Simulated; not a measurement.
# Simulated STM of Ag(110)-(1x3) missing row, part 2 of 3

What would an STM show on Ag(110)-(1x3) missing row at several biases?

Plane-wave DFT, LDA, built-in PAW (the session's first sound run).

So far, work function, upper face (eV): step 2 (relaxation) 4.71.

## Step 3: Images and spectra

This step: plane-wave DFT, LDA, built-in PAW; Tersoff-Hamann images.

In the Tersoff-Hamann model the current follows the density of the states between the Fermi level and the bias, at the tip's place. That density is a faint tail, so the mesh is dense, empty bands are added and converged tightly, and narrow windows give the spectrum.

The input, input.yaml:

```yaml
crystal:
  lattice:
    - [12.27, 0.0, 0.0]
    - [0.0, 2.8920667351, 0.0]
    - [0.0, 0.0, 22.7841334701]
  atoms:
    - { symbol: Ag, position: [1.7e-09, 0.0, 0.3730666348] }
    - { symbol: Ag, position: [0.3333333317, 0.0, 0.3730666348] }
    - { symbol: Ag, position: [0.6666666667, 0.0, 0.3730666348] }
    - { symbol: Ag, position: [0.1666666667, 0.5, 0.4365333174] }
    - { symbol: Ag, position: [0.5000000017, 0.5, 0.4365333174] }
    - { symbol: Ag, position: [0.8333333317, 0.5, 0.4365333174] }
    - { symbol: Ag, position: [0.0014280862, 0.0, 0.493908479] }
    - { symbol: Ag, position: [0.3319052471, 0.0, 0.493908479] }
    - { symbol: Ag, position: [0.6666666667, 0.0, 0.4997975507] }
    - { symbol: Ag, position: [0.1666666667, 0.5, 0.5597357252] }
    - { symbol: Ag, position: [0.4988606568, 0.5, 0.5569422535] }
    - { symbol: Ag, position: [0.8344726766, 0.5, 0.5569422535] }
    - { symbol: Ag, position: [-0.0007118696, 0.0, 0.6121769869] }
    - { symbol: Ag, position: [0.334045203, 0.0, 0.6121769869] }
kpoints:
  mp_grid: { grid: [6, 20, 1] }
hamiltonian:
  xc: lda
scf:
  occupations: { method: fermi_dirac, width: 0.05 }
  convergence: { dr2_threshold: 1.0e-09 }
  n_extra_bands: 28
efield:
  axis: 3
  dipole_correction: true
  ramp_position: 0.97
  ramp_width: 0.06
output:
  band_densities:
    - { e_range: [-0.05, 0] }
    - { e_range: [-0.4, 0] }
    - { e_range: [-1.2, 0] }
    - { e_range: [0, 0.05] }
    - { e_range: [0, 0.4] }
    - { e_range: [0, 1.2] }
    - { e_range: [-2.0, -1.8] }
    - { e_range: [-1.8, -1.6] }
    - { e_range: [-1.6, -1.4] }
    - { e_range: [-1.4, -1.2] }
    - { e_range: [-1.2, -1.0] }
    - { e_range: [-1.0, -0.8] }
    - { e_range: [-0.8, -0.6] }
    - { e_range: [-0.6, -0.4] }
    - { e_range: [-0.4, -0.2] }
    - { e_range: [-0.2, 0.0] }
    - { e_range: [0.0, 0.2] }
    - { e_range: [0.2, 0.4] }
    - { e_range: [0.4, 0.6] }
    - { e_range: [0.6, 0.8] }
    - { e_range: [0.8, 1.0] }
    - { e_range: [1.0, 1.2] }
    - { e_range: [1.2, 1.4] }
    - { e_range: [1.4, 1.6] }
    - { e_range: [1.6, 1.8] }
    - { e_range: [1.8, 2.0] }
  band_residual_tolerance: 0.0001
  dos: { projected: true, e_range: [-5, 4] }
  write_potential: true
  write_density: true
  volumetric_format: npy
```

Command:

```sh
> dft run input.yaml --threads 4 --pin off --max-ram 6144MiB --backend cpu --events-out ev --progress --plain --runs-dir out
```

Numbers of over 12 decimals in the logs are rounded to 6 here.

What it wrote:

```text
[...]
Crystal: 14 atoms, lattice volume = 808.510 Å³
Basis set: ecut = 420 eV, 15769 PW (Γ)
Bands: 161, of which v1, the nominal top of the filled ones, is band 133 counted from 1 (132 counted from 0)
Symmetry: 4 space group operations
[...]
k-points: 44 of 120
[...]
SCF iter   1: F=—  HF=-104407.817465 eV  |F-HF|=—  |Δ(HF+E_count)|=         —  Δρ=6.81e-3  dr2=3.55e-1  ethr=1.77e-3  p=-0.043 e·Å  D=-9.66e-3 V/Å  ΔV_dip=0.22 eV  dr2_dipole=9.40e-3  V_vac-E_F(+/−)=4.67/4.45 eV  ⟨swp⟩=7.2  Hψ=29069  notcnv=0  defer=403
[...]
SCF iter  10: F=-104407.732038 eV  HF=-104407.732038 eV  |F-HF|=1.46e-11  |Δ(HF+E_count)|=   5.03e-9  Δρ=1.70e-7  dr2=2.89e-10  ethr=1.00e-12  p=-0.026 e·Å  D=-5.86e-3 V/Å  ΔV_dip=0.13 eV  dr2_dipole=4.61e-12  V_vac-E_F(+/−)=4.72/4.59 eV  ⟨swp⟩=24.2  Hψ=35131  notcnv=0
SCF 1 converged in 10 iterations: F = -104407.732038 eV  dr2 = 2.89e-10
[...]
WARN: The input density's exchange-correlation potential varies sharply where the density is thin. Do not read a vacuum level from v_tot or v_xc, or from such a field of the output density. On a cell that repeats whose density bears no net charge and no dipole along the vacuum's axis use v_es (v_loc + v_h of the components); under efield.dipole_correction with no amplitude use v_es + v_field, which holds any external [...]
SCF converged after 10 iterations
Free energy (F): -104407.732038 eV
[...]
Internal energy: -104407.691162 eV  (E = F + TS)
E sigma→0 (E₀):  -104407.711600 eV
Entropy (-TS):   -0.040876 eV (-2.920 meV/atom)
Fermi energy:    1.745111 eV
Dipole field:    D = -0.005860 V/Å  (p = -0.026183 e·Å, saw-weighted, corrected)
Work function:   Φ+ = 4.7193 eV   Φ− = 4.5858 eV
[...]
--- Band table (eV; the first three rows and the last of 44) ---
  k-point 0: bands = [... 129 lower, -1.0091, -0.8876, -0.7792, 0.2808, 0.3754, 0.8215, 1.3678, 1.5416, ... 24 higher]
  k-point 1: bands = [... 129 lower, -1.0465, -0.9212, -0.6622, 0.3910, 0.4415, 0.9021, 1.4473, 1.6253, ... 24 higher]
  k-point 2: bands = [... 129 lower, -0.9973, -0.7552, -0.3959, 0.6145, 0.6743, 1.1305, 1.6673, 1.8573, ... 24 higher]
  k-point 43: bands = [... 129 lower, 1.7266, 2.2537, 2.3703, 2.8892, 3.0436, 3.2605, 3.4517, 4.3021, ... 24 higher]
--- Band densities, each state counted as filled ---
  window                                       electrons  max residual (eV)  cut levels
  e_range: [-0.05, 0]                           0.266667             3.2e-6           0
  e_range: [-0.4, 0]                            1.700000             3.2e-6           0
  e_range: [-1.2, 0]                            4.783333             3.2e-6           0
  e_range: [0, 0.05]                            0.366667             3.7e-6           0
  e_range: [0, 0.4]                             1.800000             1.4e-5           0
  e_range: [0, 1.2]                             5.466667             3.3e-5           0
  e_range: [-2, -1.8]                           0.666667             1.6e-6           0
  e_range: [-1.8, -1.6]                         0.583333             7.0e-7           0
  e_range: [-1.6, -1.4]                         0.516667             7.8e-7           0
  e_range: [-1.4, -1.2]                         0.566667             7.8e-7           0
  e_range: [-1.2, -1]                           0.833333             1.6e-6           0
  e_range: [-1, -0.8]                           0.900000             1.9e-6           0
  e_range: [-0.8, -0.6]                         0.666667             1.7e-6           0
  e_range: [-0.6, -0.4]                         0.683333             6.6e-7           0
  e_range: [-0.4, -0.2]                         0.800000             1.4e-6           0
  e_range: [-0.2, 0]                            0.900000             3.2e-6           0
  e_range: [0, 0.2]                             1.050000             1.4e-5           0
  e_range: [0.2, 0.4]                           0.750000             1.3e-5           0
  e_range: [0.4, 0.6]                           0.800000             1.4e-5           0
  e_range: [0.6, 0.8]                           0.683333             1.9e-5           0
  e_range: [0.8, 1]                             1.133333             3.3e-5           0
  e_range: [1, 1.2]                             1.050000             3.1e-5           0
  e_range: [1.2, 1.4]                           0.900000             2.8e-5           0
  e_range: [1.4, 1.6]                           0.883333             3.4e-5           0
  e_range: [1.6, 1.8]                           1.150000             2.3e-5           0
  e_range: [1.8, 2]                             1.350000             3.0e-5           0
```

Elapsed: 7.4 min, on 4 threads of Arm Neoverse N1, shared host; peak memory 4.8 GiB.

Numbers from this step:

```yaml
energy_at_zero_smearing: -104407.7116 eV
work_function_upper_face: 4.719 eV
work_function_lower_face: 4.586 eV
dipole_along_the_normal: -0.02618 e·Å
decay_constant_at_minus_0p05_v: 1.211 Å⁻¹
decay_constant_at_minus_0p4_v: 1.212 Å⁻¹
decay_constant_at_minus_1p2_v: 1.221 Å⁻¹
decay_constant_at_plus_0p05_v: 1.226 Å⁻¹
decay_constant_at_plus_0p4_v: 1.213 Å⁻¹
decay_constant_at_plus_1p2_v: 1.036 Å⁻¹
step_between_the_vacuum_levels: 0.1335 eV
```

Tip height over the top atom over a1 and a2. Constant current at the density 5.151e-05 e/Å^3, sample bias +0.4 V.

Ten even steps from '0' (2.17 Å) to '9' (3.23 Å):
```
998877788999998753200023578999
998877788999998753200023578999
998877788999998753200023578999
998877788999998753200023578999
998877788999998753200023578999
998877788999998753200023578999
998877788999998753200023578999
998777778999998753200023578999
998777778999998753200023578999
998777778999998753200023578999
998777778999998753200023578999
998777778999998753200023578999
998877788999998753200023578999
998877788999998753200023578999
998877788999998753200023578999
998877788999998753200023578999
998877788999998753200023578999
998877788999998753200023578999
998877788999998753200023578999
998877788999998753200023578999
```
Columns: a1 from 0 to 0.967; rows upwards: a2 from 0 to 0.95.

Tip height over the top atom over a1 and a2. Constant current at the density 4.582e-06 e/Å^3, sample bias +1.2 V.

Ten even steps from '0' (4.00 Å) to '9' (5.22 Å):
```
999999999999987653100013567899
999999999999987653100013567899
999999999999987653100013567899
999999999999987653100013567899
999999999999987653100013567899
999999999999987653100013567899
999999999999987653100013567899
999999999999987653100013567899
999999999999987653100013567899
999999999999987653100013567899
999999999999987653100013567899
999999999999987653100013567899
999999999999987653100013567899
999999999999987653100013567899
999999999999987653100013567899
999999999999987653100013567899
999999999999987653100013567899
999999999999987653100013567899
999999999999987653100013567899
999999999999987653100013567899
```
Columns: a1 from 0 to 0.967; rows upwards: a2 from 0 to 0.95.

Tip height over the top atom over a1 and a2. Constant current at the density 6.303e-05 e/Å^3, sample bias -0.4 V.

Values in Å, 12 rows by 16 columns, each cell a mean:
```
3.24 3.11 2.96 2.98 3.14 3.25 3.23 3.07 2.76 2.40 2.13 2.16 2.45 2.81 3.09 3.24
3.24 3.11 2.95 2.97 3.13 3.24 3.22 3.06 2.76 2.40 2.13 2.16 2.45 2.81 3.08 3.23
3.23 3.10 2.94 2.96 3.12 3.23 3.22 3.06 2.76 2.40 2.13 2.16 2.45 2.80 3.08 3.23
3.22 3.09 2.93 2.95 3.11 3.22 3.21 3.05 2.75 2.40 2.14 2.16 2.45 2.80 3.07 3.22
3.21 3.08 2.93 2.94 3.10 3.22 3.20 3.04 2.75 2.40 2.14 2.17 2.45 2.79 3.06 3.21
3.21 3.08 2.92 2.94 3.10 3.21 3.20 3.04 2.75 2.40 2.14 2.17 2.45 2.79 3.06 3.21
3.21 3.08 2.92 2.94 3.10 3.21 3.20 3.04 2.75 2.40 2.14 2.17 2.45 2.79 3.06 3.21
3.22 3.08 2.93 2.95 3.11 3.22 3.20 3.05 2.75 2.40 2.14 2.17 2.45 2.80 3.07 3.21
3.22 3.09 2.94 2.96 3.12 3.23 3.21 3.05 2.76 2.40 2.14 2.16 2.45 2.80 3.07 3.22
3.23 3.10 2.95 2.97 3.13 3.24 3.22 3.06 2.76 2.40 2.13 2.16 2.45 2.80 3.08 3.23
3.24 3.11 2.96 2.97 3.13 3.25 3.23 3.06 2.76 2.40 2.13 2.16 2.45 2.81 3.09 3.24
3.24 3.12 2.96 2.98 3.14 3.25 3.23 3.07 2.76 2.40 2.13 2.16 2.45 2.81 3.09 3.24
```
Columns: a1 from 0 to 0.967; rows upwards: a2 from 0 to 0.95.

Tip height over the top atom over a1 and a2. Constant current at the density 1.465e-06 e/Å^3, sample bias -1.2 V.

Ten even steps from '0' (4.22 Å) to '9' (5.18 Å):
```
999999999999987643100013467899
999999999999987643100013467899
999999999999987643100013467899
999999999999987643100013467899
999999999999987643100013467899
999999999999987643100013467899
999999999999987643100013467899
999999999999987643100013467899
999999999999987643100013467899
999999999999987643100013467899
999999999999987643100013467899
999999999999987643100013467899
999999999999987643100013467899
999999999999987643100013467899
999999999999987643100013467899
999999999999987643100013467899
999999999999987643100013467899
999999999999987643100013467899
999999999999987643100013467899
999999999999987643100013467899
```
Columns: a1 from 0 to 0.967; rows upwards: a2 from 0 to 0.95.

Density over a1 and a2. Constant height 5 Å over the top atom, sample bias +0.4 V.

Ten even steps from '_' (1.33 × 1e-7 e/Å³) to '@' (6.04 × 1e-7 e/Å³):
```
@@%%**++======++**%%@@@@@@%%##++--::..______..::--++##%%@@@@
@@%%**++======++**%%@@@@@@%%##++--::..______..::--++##%%@@@@
@@%%**++======++**%%@@@@@@%%##++--::..______..::--++##%%@@@@
@@%%**++======++**%%@@@@@@%%##++--::..______..::--++##%%@@@@
@@%%**++======++**%%@@@@@@%%##++--::..______..::--++##%%@@@@
@@%%**++======++**%%@@@@@@%%##++--::..______..::--++##%%@@@@
@@%%**++======++**%%@@@@@@%%##++--::..______..::--++##%%@@@@
@@%%**++======++**%%@@@@@@%%##++--::..______..::--++##%%@@@@
@@%%**++======++**%%@@@@@@%%##++--::..______..::--++##%%@@@@
@@%%**++======++**%%@@@@@@%%##++--::..______..::--++##%%@@@@
@@%%**++======++**%%@@@@@@%%##++--::..______..::--++##%%@@@@
@@%%**++======++**%%@@@@@@%%##++--::..______..::--++##%%@@@@
@@%%**++======++**%%@@@@@@%%##++--::..______..::--++##%%@@@@
@@%%**++======++**%%@@@@@@%%##++--::..______..::--++##%%@@@@
@@%%**++======++**%%@@@@@@%%##++--::..______..::--++##%%@@@@
@@%%**++======++**%%@@@@@@%%##++--::..______..::--++##%%@@@@
@@%%**++======++**%%@@@@@@%%##++--::..______..::--++##%%@@@@
@@%%**++======++**%%@@@@@@%%##++--::..______..::--++##%%@@@@
@@%%**++======++**%%@@@@@@%%##++--::..______..::--++##%%@@@@
@@%%**++======++**%%@@@@@@%%##++--::..______..::--++##%%@@@@
```
Columns: a1 from 0 to 0.967; rows upwards: a2 from 0 to 0.95.

Local density of states 4 A over the top atom against energy, zero at the Fermi level; values in e/(Å³ eV):

| energy (eV) | mean over the cell | over Ag (atom 13) |
| --- | --- | --- |
| -1.90 | 1.2e-6 | 2.1e-6 |
| -1.70 | 1.3e-6 | 2.4e-6 |
| -1.50 | 1.4e-6 | 2.8e-6 |
| -1.30 | 6.2e-6 | 1.2e-5 |
| -1.10 | 1.6e-5 | 2.9e-5 |
| -0.90 | 1.4e-5 | 2.5e-5 |
| -0.70 | 1.3e-5 | 2.3e-5 |
| -0.50 | 1.5e-5 | 2.7e-5 |
| -0.30 | 1.2e-5 | 2.0e-5 |
| -0.10 | 1.7e-5 | 2.8e-5 |
| -0.03 | 3.0e-5 | 5.7e-5 |
| 0.03 | 1.6e-5 | 2.5e-5 |
| 0.10 | 1.2e-5 | 1.7e-5 |
| 0.30 | 1.1e-5 | 1.9e-5 |
| 0.50 | 1.3e-5 | 2.0e-5 |
| 0.70 | 1.2e-5 | 1.9e-5 |
| 0.90 | 1.7e-5 | 2.7e-5 |
| 1.10 | 1.2e-4 | 2.0e-4 |
| 1.30 | 1.1e-4 | 2.0e-4 |
| 1.50 | 9.0e-5 | 1.6e-4 |
| 1.70 | 1.5e-4 | 2.7e-4 |
| 1.90 | 1.8e-4 | 3.3e-4 |

States from 0 to 0.05 eV. Planar mean of the window's density against height over the top atom:

| height over the top atom (Å) | planar mean of the window's density (e/Å³) |
| --- | --- |
| 1.50 | 2.5e-4 |
| 1.75 | 1.5e-4 |
| 2.00 | 8.9e-5 |
| 2.25 | 5.2e-5 |
| 2.50 | 2.9e-5 |
| 2.75 | 1.6e-5 |
| 3.00 | 9.1e-6 |
| 3.25 | 5.0e-6 |
| 3.50 | 2.7e-6 |
| 3.75 | 1.5e-6 |
| 4.00 | 8.1e-7 |
| 4.25 | 4.4e-7 |
| 4.50 | 2.3e-7 |
| 4.75 | 1.3e-7 |
| 5.00 | 6.8e-8 |
| 5.25 | 3.7e-8 |
| 5.50 | 2.0e-8 |
| 5.75 | 1.1e-8 |
| 6.00 | 5.8e-9 |
| 6.25 | 3.1e-9 |
| 6.50 | 1.7e-9 |
| 6.75 | 9.3e-10 |
| 7.00 | 5.1e-10 |

Projected DOS per atom over height of the atomic layer and energy from the Fermi level. Layers: Ag3 Ag3 Ag3 Ag3 Ag2 from below.

Values in states/eV, 22 rows by 5 columns, each cell a mean:
```
0.06 0.07 0.08 0.08 0.05
0.07 0.07 0.07 0.07 0.07
0.10 0.09 0.07 0.11 0.12
0.14 0.11 0.09 0.12 0.13
0.20 0.18 0.15 0.17 0.18
0.23 0.19 0.15 0.17 0.21
0.26 0.24 0.18 0.22 0.27
0.25 0.18 0.20 0.19 0.23
0.23 0.18 0.20 0.19 0.19
0.29 0.20 0.24 0.22 0.24
0.29 0.22 0.27 0.23 0.28
0.28 0.22 0.23 0.22 0.31
0.30 0.18 0.23 0.18 0.35
0.22 0.20 0.18 0.20 0.20
0.22 0.20 0.17 0.22 0.18
0.26 0.24 0.19 0.30 0.21
2.12 2.10 2.33 2.27 2.42
4.72 3.89 2.67 3.90 3.97
4.44 2.29 2.79 3.00 3.85
4.09 1.80 2.44 2.07 3.73
3.96 3.05 2.86 3.37 3.05
2.63 3.65 2.65 3.10 3.00
```
Columns: height of the atomic layer (Å) from 8.5 to 13.9 (not evenly spaced); rows upwards: energy from the Fermi level (eV) from -4.97 to 3.92.

Band density in the ca plane at fractional y = 0.000, with atoms of Ag within 0.2 Å of it.

Ten steps, logarithmic in the rise over the least value, from '0' (0.00 × 1e-3 Å⁻³) to '9' (7.08 × 1e-3 Å⁻³), each cell a mean:
```
00000000124577788754567888635788787542100000
00000000123456654444554556544555666432100000
00000000012344544445555555444555554321000000
00000000011233444445555554555555443210000000
00000000001223344444555555555544332110000000
00000000001234444444444445555443321100000000
00000000011244555433334664454433211000000000
00000000012344578533336996444432210000000000
00000000012345577533336886444433211000000000
00000000011234554433433554555443211000000000
00000000001223444444444445555544321100000000
00000000001223344445555555555554432110000000
00000000011234444445555554455555543221000000
00000000112345554444555555444455655421000000
00000000123567655544555666544565676532100000
00000000124678799854678998636899787542100000
00000000124678788754688987535778777542100000
00000000123567755544555444433445665432100000
00000000123456666555554444333344554321000000
00000000112445666555554444332233433211000000
00000000123455666555554444332234443221000000
00000000123466666554454444433345554321000000
00000000124577766544566655434456676532100000
00000000124678899854689998636899787542100000
```
Columns run along c (16.0 Å, from fractional 0.13 to 0.83 of the cell), rows up along a (12.3 Å). Atoms in or near the plane, at fractional coordinates: Ag at (0.37, 0.00), Ag at (0.37, 0.33), Ag at (0.37, 0.67), Ag at (0.49, 0.00), Ag at (0.49, 0.33), Ag at (0.50, 0.67), Ag at (0.61, 0.00), Ag at (0.61, 0.33).

Band density in the ca plane at fractional y = 0.000, with atoms of Ag within 0.2 Å of it.

Ten steps, logarithmic in the rise over the least value, from '0' (0.00 × 1e-2 Å⁻³) to '9' (4.76 × 1e-2 Å⁻³), each cell a mean:
```
00000000113466678644568886534788665421000000
00000000012456655444555555444556665321000000
00000000012344555555555554455555554321000000
00000000011234455555555544555555443210000000
00000000011234455555555555555554432100000000
00000000012345555555555555555544321100000000
00000000012356666544455665554433211000000000
00000000012456689744457997544332210000000000
00000000012456678644456886544432210000000000
00000000012345655444455555555443211000000000
00000000012334555555555555555544321100000000
00000000011234455555555544555555432110000000
00000000011234455555555544455555543210000000
00000000012345555545555555445556654321000000
00000000112456666544556665444566665421000000
00000000123466689744568987534798665431000000
00000000113456678644568986544787665421000000
00000000012355655444555555544455554321000000
00000000011234555555555555555555543210000000
00000000001233444555555555555555433210000000
00000000001234445555555555555555443210000000
00000000012345555444555555555555544211000000
00000000012456666544556765544566665321000000
00000000113466689744578987534798665421000000
```
Columns run along c (16.0 Å, from fractional 0.13 to 0.83 of the cell), rows up along a (12.3 Å). Atoms in or near the plane, at fractional coordinates: Ag at (0.37, 0.00), Ag at (0.37, 0.33), Ag at (0.37, 0.67), Ag at (0.49, 0.00), Ag at (0.49, 0.33), Ag at (0.50, 0.67), Ag at (0.61, 0.00), Ag at (0.61, 0.33).

Band density in the ca plane at fractional y = 0.000, with atoms of Ag within 0.2 Å of it.

Ten steps, logarithmic in the rise over the least value, from '0' (0.00 Å⁻³) to '9' (0.16 Å⁻³), each cell a mean:
```
00000000012456678643568887435787775421000000
00000000012345555444445554444455654321000000
00000000011234444444444444444555543210000000
00000000001223444445444444455544432110000000
00000000001223444444444444555443321100000000
00000000001234554444444445544433211000000000
00000000012345555544445665544332110000000000
00000000012355688643347997543321100000000000
00000000012345677643346886544322100000000000
00000000011345555444444555544332110000000000
00000000001234444444444444554443211000000000
00000000001223444445444444455544321100000000
00000000001233444444444444445554432210000000
00000000012344554444444444444455554311000000
00000000012456655544456665434566665421000000
00000000013467789753579997535898776431000000
00000000012456678744578987535787665421000000
00000000012345555444455555444445554321000000
00000000011234555444444444444455543211000000
00000000001233444444444444455554433210000000
00000000011234444444444444445554433210000000
00000000012345555444444444444445544321000000
00000000012456656544456765434565665321000000
00000000013467789754579997535898776431000000
```
Columns run along c (16.0 Å, from fractional 0.13 to 0.83 of the cell), rows up along a (12.3 Å). Atoms in or near the plane, at fractional coordinates: Ag at (0.37, 0.00), Ag at (0.37, 0.33), Ag at (0.37, 0.67), Ag at (0.49, 0.00), Ag at (0.49, 0.33), Ag at (0.50, 0.67), Ag at (0.61, 0.00), Ag at (0.61, 0.33).

By hand: a state at energy E under a flat barrier decays with κ = 0.512 √(barrier in eV) Å⁻¹. For the window at +0.05 V the mean barrier is 4.72 − (+0.03) = 4.69 eV, so κ = 1.11 Å⁻¹ for states at the zone centre; the fit gives 1.23 Å⁻¹. It is larger, as for states with momentum along the surface, which decay faster.

Over the biases and setpoints the corrugation runs from 0.67 to 1.5 Å.

(Continued in part 3 of 3.)

[Logs are printed without paths, hosts, clocks, repeated set-up lines and the standing remarks that a program may print on its own settings, such as how far it seeks lower states.]

[Hosts, paths, dates, database ids (printed as entryN), source tags and the programs' standing remarks are cut or masked in the printed files.]
